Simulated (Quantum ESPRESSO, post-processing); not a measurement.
# 2H-WSeTe, 1 layer, stepped through biaxial strain, part 2 of 2

Aim: how the results for 2H-WSeTe, 1 layer change with biaxial strain.

Quantum ESPRESSO 7.5; plane-wave DFT, PBE, GBRV ultrasoft pseudopotentials.

So far. Step 8 (Band structure, -4 %): Along this path the valence top lies at K and the conduction bottom between K and Γ. Step 9 (Relaxation with pw.x, -3 %): The relaxation lowers the energy by 10 meV an atom.

## (12) Relaxation with pw.x, 3 %

Level of this step: plane-wave DFT, PBE, GBRV ultrasoft pseudopotentials (Quantum ESPRESSO 7.5).

The input, m7.relax.in:

```
&control
  prefix = 'm7.relax'
  outdir = './out'
  pseudo_dir = './pseudo'
  nstep = 40
  forc_conv_thr = 0.0003
  calculation = 'relax'
  tstress = .true.
/
&system
  ibrav = 0
  nat = 3
  ntyp = 3
  ecutwfc = 50
  ecutrho = 250
  occupations = 'smearing'
  smearing = 'fd'
  degauss = 0.002
/
&electrons
  conv_thr = 1e-09
  mixing_beta = 0.4
  electron_maxstep = 120
  mixing_mode = 'plain'
/
&ions
/
ATOMIC_SPECIES
  Te  127.6000  te_pbe_v1.uspp.F.UPF
  W   183.8400  w_pbe_v1.2.uspp.F.UPF
  Se  78.9710  se_pbe_v1.uspp.F.UPF
CELL_PARAMETERS angstrom
  3.54325357957000 0.00000000000000 0.00000000000000
  -1.77162678927000 3.06854761217000 0.00000000000000
  0.00000000000000 0.00000000000000 18.85754675600000
ATOMIC_POSITIONS crystal
  Te  0.333333333300 0.666666666700 0.407024991700
  W   0.000000000000 0.000000000000 0.506884011700
  Se  0.333333333300 0.666666666700 0.592940233700
K_POINTS automatic
  12 12 1 0 0 0
```

Run with:

```sh
> OMP_NUM_THREADS=1 mpirun -n 4 pw.x -nk 4 -in m7.relax.in > m7.relax.out
```

The job ended after 83 s (4 MPI ranks of Arm Neoverse V2, shared host; peak memory 0.98 GiB; 5.5 min of CPU time).

Step by step:

```tsv
step	energy less that of the first step (eV)	largest force (eV/Å)
1	0.0000	0.5817
2	-0.0111	0.4146
3	-0.0191	0.2251
4	-0.0224	0.0118
5	-0.0224	0.0018
```

The atoms that moved most (Å):

```tsv
atom	dx	dy	dz	length
Te1	0.000	0.000	0.040	0.040
Se3	0.000	0.000	-0.038	0.038
```

The relaxed structure:

```cif
data_structure
_symmetry_space_group_name_H-M 'P 1'
_symmetry_Int_Tables_number 1
_cell_length_a 3.5433
_cell_length_b 3.5433
_cell_length_c 18.8575
_cell_angle_alpha 90.000
_cell_angle_beta 90.000
_cell_angle_gamma 120.000
_cell_volume 205.03
loop_
_atom_site_label
_atom_site_type_symbol
_atom_site_fract_x
_atom_site_fract_y
_atom_site_fract_z
_atom_site_occupancy
Te1 Te 0.33333 0.66667 0.40917 1
W2 W 0.00000 0.00000 0.50676 1
Se3 Se 0.33333 0.66667 0.59093 1
```

The relaxation lowers the energy by 7 meV an atom.

This step gave:

```
free energy  : -3119.7411 eV
Fermi energy : 0.7014 eV
```

## (13) Ground state, 3 %

The input, m7.scf.in:

```
&control
  prefix = 'm7.scf'
  outdir = './out'
  pseudo_dir = './pseudo'
  calculation = 'scf'
  tprnfor = .true.
  tefield = .true.
  dipfield = .true.
/
&system
  ibrav = 0
  nat = 3
  ntyp = 3
  ecutwfc = 40
  ecutrho = 200
  occupations = 'smearing'
  smearing = 'fd'
  degauss = 0.002
  edir = 3
  emaxpos = 0.97
  eopreg = 0.04
  eamp = 0.0
  nbnd = 17
/
&electrons
  conv_thr = 1e-09
  mixing_beta = 0.4
  electron_maxstep = 120
  mixing_mode = 'plain'
/
ATOMIC_SPECIES
  Te  127.6000  te_pbe_v1.uspp.F.UPF
  W   183.8400  w_pbe_v1.2.uspp.F.UPF
  Se  78.9710  se_pbe_v1.uspp.F.UPF
CELL_PARAMETERS angstrom
  3.54325357957000 0.00000000000000 0.00000000000000
  -1.77162678927000 3.06854761217000 0.00000000000000
  0.00000000000000 0.00000000000000 18.85754675600000
ATOMIC_POSITIONS crystal
  Te  0.333333333300 0.666666666700 0.409166518900
  W   0.000000000000 0.000000000000 0.506757666600
  Se  0.333333333300 0.666666666700 0.590925051600
K_POINTS automatic
  12 12 1 0 0 0
```

Run with:

```sh
> OMP_NUM_THREADS=1 mpirun -n 4 pw.x -nk 4 -in m7.scf.in > m7.scf.out
```

Wall time 42 s (4 MPI ranks); peak memory 0.88 GiB.

Numbers from this step:

* free energy: -3119.6693 eV
* Fermi energy: 0.707 eV
* dipole along the normal: -0.04139 e·Å
* valence top, on the run's zero: 0.2355 eV
* conduction bottom, on the run's zero: 1.177 eV
* gap by band count: 0.9416 eV

## (14) SCF with pw.x, 3 %

Level of this step: plane-wave DFT, PBE, PseudoDojo fully relativistic norm-conserving pseudopotentials (Quantum ESPRESSO 7.5).

The input, m7.soc.in:

```
&control
  prefix = 'm7.soc'
  outdir = './out'
  pseudo_dir = './pseudo'
  calculation = 'scf'
  tprnfor = .true.
/
&system
  ibrav = 0
  nat = 3
  ntyp = 3
  ecutwfc = 78
  ecutrho = 312
  occupations = 'smearing'
  smearing = 'fd'
  degauss = 0.002
  noncolin = .true.
  lspinorb = .true.
  nbnd = 52
/
&electrons
  conv_thr = 1e-07
  mixing_beta = 0.4
  electron_maxstep = 120
  mixing_mode = 'plain'
/
ATOMIC_SPECIES
  Te  127.6000  Te.dojo-fr-pbe-0.4-standard.upf
  W   183.8400  W.dojo-fr-pbe-0.4-standard.upf
  Se  78.9710  Se.dojo-fr-pbe-0.4-standard.upf
CELL_PARAMETERS angstrom
  3.54325357957000 0.00000000000000 0.00000000000000
  -1.77162678927000 3.06854761217000 0.00000000000000
  0.00000000000000 0.00000000000000 18.85754675600000
ATOMIC_POSITIONS crystal
  Te  0.333333333300 0.666666666700 0.409166518900
  W   0.000000000000 0.000000000000 0.506757666600
  Se  0.333333333300 0.666666666700 0.590925051600
K_POINTS automatic
  6 6 1 0 0 0
```

Run with:

```sh
> OMP_NUM_THREADS=1 mpirun -n 4 pw.x -nk 2 -in m7.soc.in > m7.soc.out
```

Run time: 63 s. Hardware: 4 MPI ranks; peak memory 1 GiB; 4.2 min of CPU time.

Numbers from this step:

```
free energy                          : -8219.2043 eV
Fermi energy                         : 1.586 eV
valence top, on the run's zero       : 1.214 eV
conduction bottom, on the run's zero : 1.966 eV
gap by band count                    : 0.7516 eV
```

## (15) Relaxation with pw.x, 4 %

Level of this step: plane-wave DFT, PBE, GBRV ultrasoft pseudopotentials (Quantum ESPRESSO 7.5).

The input, m8.relax.in:

```
&control
  prefix = 'm8.relax'
  outdir = './out'
  pseudo_dir = './pseudo'
  nstep = 40
  forc_conv_thr = 0.0003
  calculation = 'relax'
  tstress = .true.
/
&system
  ibrav = 0
  nat = 3
  ntyp = 3
  ecutwfc = 50
  ecutrho = 250
  occupations = 'smearing'
  smearing = 'fd'
  degauss = 0.002
/
&electrons
  conv_thr = 1e-09
  mixing_beta = 0.4
  electron_maxstep = 120
  mixing_mode = 'plain'
/
&ions
/
ATOMIC_SPECIES
  Te  127.6000  te_pbe_v1.uspp.F.UPF
  W   183.8400  w_pbe_v1.2.uspp.F.UPF
  Se  78.9710  se_pbe_v1.uspp.F.UPF
CELL_PARAMETERS angstrom
  3.57765409976000 0.00000000000000 0.00000000000000
  -1.78882704936000 3.09833933656000 0.00000000000000
  0.00000000000000 0.00000000000000 18.85754675600000
ATOMIC_POSITIONS crystal
  Te  0.333333333300 0.666666666700 0.407024991700
  W   0.000000000000 0.000000000000 0.506884011700
  Se  0.333333333300 0.666666666700 0.592940233700
K_POINTS automatic
  12 12 1 0 0 0
```

Run with:

```sh
> OMP_NUM_THREADS=1 mpirun -n 4 pw.x -nk 4 -in m8.relax.in > m8.relax.out
```

The job ended after 95 s (4 MPI ranks; peak memory 1 GiB; 6.3 min of CPU time).

Step by step:

```tsv
step	energy less that of the first step (eV)	largest force (eV/Å)
1	0.0000	0.7493
2	-0.0185	0.5408
3	-0.0320	0.3016
4	-0.0380	0.0215
5	-0.0381	0.0031
```

The atoms that moved most (Å):

```tsv
atom	dx	dy	dz	length
Te1	0.000	0.000	0.053	0.053
Se3	0.000	0.000	-0.050	0.050
```

Final coordinates:

```xyz
3
Lattice="3.5777 0.0000 0.0000 -1.7888 3.0983 0.0000 0.0000 0.0000 18.8575" Properties=species:S:1:pos:R:3
Te    0.0000    2.0656    7.7285
W     0.0000    0.0000    9.5555
Se    0.0000    2.0656   11.1315
```

The relaxation lowers the energy by 13 meV an atom.

Numbers from this step:

```
free energy  : -3119.6935 eV
Fermi energy : 0.5691 eV
```

## (16) SCF with pw.x, 4 %

The input, m8.scf.in:

```
&control
  prefix = 'm8.scf'
  outdir = './out'
  pseudo_dir = './pseudo'
  calculation = 'scf'
  tprnfor = .true.
  tefield = .true.
  dipfield = .true.
/
&system
  ibrav = 0
  nat = 3
  ntyp = 3
  ecutwfc = 40
  ecutrho = 200
  occupations = 'smearing'
  smearing = 'fd'
  degauss = 0.002
  edir = 3
  emaxpos = 0.97
  eopreg = 0.04
  eamp = 0.0
  nbnd = 17
/
&electrons
  conv_thr = 1e-09
  mixing_beta = 0.4
  electron_maxstep = 120
  mixing_mode = 'plain'
/
ATOMIC_SPECIES
  Te  127.6000  te_pbe_v1.uspp.F.UPF
  W   183.8400  w_pbe_v1.2.uspp.F.UPF
  Se  78.9710  se_pbe_v1.uspp.F.UPF
CELL_PARAMETERS angstrom
  3.57765409976000 0.00000000000000 0.00000000000000
  -1.78882704936000 3.09833933656000 0.00000000000000
  0.00000000000000 0.00000000000000 18.85754675600000
ATOMIC_POSITIONS crystal
  Te  0.333333333300 0.666666666700 0.409834756400
  W   0.000000000000 0.000000000000 0.506718385100
  Se  0.333333333300 0.666666666700 0.590296095600
K_POINTS automatic
  12 12 1 0 0 0
```

Run with:

```sh
> OMP_NUM_THREADS=1 mpirun -n 4 pw.x -nk 4 -in m8.scf.in > m8.scf.out
```

Elapsed: 49 s, on 4 MPI ranks; peak memory 0.59 GiB; 3.3 min of CPU time.

Read from the output:

```
free energy                          : -3119.6216 eV
Fermi energy                         : 0.5731 eV
dipole along the normal              : -0.04143 e·Å
valence top, on the run's zero       : 0.1891 eV
conduction bottom, on the run's zero : 0.9626 eV
gap by band count                    : 0.7735 eV
```

## (17) SCF with pw.x, 4 %

Level of this step: plane-wave DFT, PBE, PseudoDojo fully relativistic norm-conserving pseudopotentials (Quantum ESPRESSO 7.5).

The input, m8.soc.in:

```
&control
  prefix = 'm8.soc'
  outdir = './out'
  pseudo_dir = './pseudo'
  calculation = 'scf'
  tprnfor = .true.
/
&system
  ibrav = 0
  nat = 3
  ntyp = 3
  ecutwfc = 78
  ecutrho = 312
  occupations = 'smearing'
  smearing = 'fd'
  degauss = 0.002
  noncolin = .true.
  lspinorb = .true.
  nbnd = 52
/
&electrons
  conv_thr = 1e-07
  mixing_beta = 0.4
  electron_maxstep = 120
  mixing_mode = 'plain'
/
ATOMIC_SPECIES
  Te  127.6000  Te.dojo-fr-pbe-0.4-standard.upf
  W   183.8400  W.dojo-fr-pbe-0.4-standard.upf
  Se  78.9710  Se.dojo-fr-pbe-0.4-standard.upf
CELL_PARAMETERS angstrom
  3.57765409976000 0.00000000000000 0.00000000000000
  -1.78882704936000 3.09833933656000 0.00000000000000
  0.00000000000000 0.00000000000000 18.85754675600000
ATOMIC_POSITIONS crystal
  Te  0.333333333300 0.666666666700 0.409834756400
  W   0.000000000000 0.000000000000 0.506718385100
  Se  0.333333333300 0.666666666700 0.590296095600
K_POINTS automatic
  6 6 1 0 0 0
```

Run with:

```sh
> OMP_NUM_THREADS=1 mpirun -n 4 pw.x -nk 2 -in m8.soc.in > m8.soc.out
```

The job ended after 63 s (4 MPI ranks; peak memory 1.1 GiB; 4.2 min of CPU time).

This step gave:

| Property | Result |
| --- | --- |
| free energy | -8219.1571 eV |
| Fermi energy | 1.405 eV |
| valence top, on the run's zero | 1.072 eV |
| conduction bottom, on the run's zero | 1.741 eV |
| gap by band count | 0.6693 eV |

## (18) The series side by side

The series in one table, energies over the lowest:

```tsv
biaxial strain	energy (eV)	gap along the path (eV)	upper vacuum level over the valence top of the mesh (eV)	lower vacuum level over that top (eV)	gap with spin-orbit coupling (eV)
-4 %	0.1412	1.295	5.185	4.422	1.037
-3 %	0.0786	1.327	5.199	4.447	1.056
-2 %	0.0350	1.361	5.219	4.477	1.078
-1 %	0.0092	1.394	5.243	4.51	1.098
0 %	0.0000	1.353	5.27	4.548	1.061
1 %	0.0062	1.24	5.302	4.59	0.9475
2 %	0.0271	1.124	5.324	4.622	0.8439
3 %	0.0617	0.9415	5.271	4.582	0.7516
4 %	0.1092	0.7734	5.224	4.548	0.6694
```

## (19) By hand

A parabola through the energies within ±2 % has E = 77.70 eV × ε² -0.189 eV × ε; for the curvature, over A = 10.249 Å² this is 77.70 × 1/10.249 × 16.02 = 121 N/m.

## (20) Summary of results

- C11 + C12: 121 N/m
- gap along the path, at -4 % and at 4 %: 1.30, 0.77 eV
- upper vacuum level over the valence top of the mesh, at -4 % and at 4 %: 5.18, 5.22 eV
- lower vacuum level over that top, at -4 % and at 4 %: 4.42, 4.55 eV
- gap with spin-orbit coupling, at -4 % and at 4 %: 1.04, 0.67 eV

The series holds 9 members; C11 + C12: 121 N/m (PBE, GBRV ultrasoft). The energy is lowest near zero strain. From -4 % to 4 % the gap along the path goes from 1.30 to 0.77 eV by way of 1.39 at -1 %. From -4 % to 4 % the upper vacuum level over the valence top of the mesh goes from 5.18 to 5.22 eV by way of 5.32 at 2 %. From -4 % to 4 % the lower vacuum level over that top goes from 4.42 to 4.55 eV by way of 4.62 at 2 %. From -4 % to 4 % the gap with spin-orbit coupling goes from 1.04 to 0.67 eV by way of 1.10 at -1 %. Semilocal gaps are too small; the 1×1 cell can't ripple over many cells under compression as a free sheet would.

[Logs are printed without paths, hosts, clocks, repeated set-up lines and the standing remarks that a program may print on its own settings, such as how far it seeks lower states.]

[Hosts, paths, dates, database ids (printed as entryN), source tags and the programs' standing remarks are cut or masked in the printed files.]

[Maps of the electrostatic potential energy from the unnamed code leave out the sawtooth potential of an applied field or a dipole correction, so their vacuum need not be flat; planar profiles and work functions include it.]
